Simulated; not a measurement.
armchair SiC nanoribbon (N = 8, H edges): electronic bands.

Method: DFT PBE, plane waves, PAW; relaxation at a fixed period. Settings: stretch 1.04, cutoff 420 eV, 1×1×11 k-mesh, Fermi-Dirac occupations, smearing width 0.05 eV, PAW set soft 2. Values taken over the cell's volume include its vacuum. The program's warnings: stress SCF threshold loose.

Electronic bands along the path, in eV, zero at the Fermi level:

```
  point  band 31  band 32  band 33  band 34  band 35  band 36  band 37  band 38
      Γ    -1.84    -1.49    -1.37    -1.08     1.09     1.18     1.20     1.60
halfway    -2.20    -2.18    -1.62    -1.48     1.42     1.59     2.05     2.10
      Z    -2.51    -2.51    -1.80    -1.80     1.58     1.58     2.36     2.36
```

**Question.** What does this show?

The path shows a direct gap of 2.16 eV (valence top at Γ, conduction bottom at Γ). The 68 valence electrons fill 34 bands exactly, which allows a gap.

Run time: 1.9 min on 4 threads of Arm Neoverse V1, shared host (relaxation of atoms and bands, PBE, Si2HC2, 20 atoms, k-mesh 1×1×11, cutoff 420 eV).

[Logs are printed without paths, hosts, clocks, repeated set-up lines and the standing remarks that a program may print on its own settings, such as how far it seeks lower states.]

[Hosts, paths, dates, database ids (printed as entryN), source tags and the programs' standing remarks are cut or masked in the printed files.]
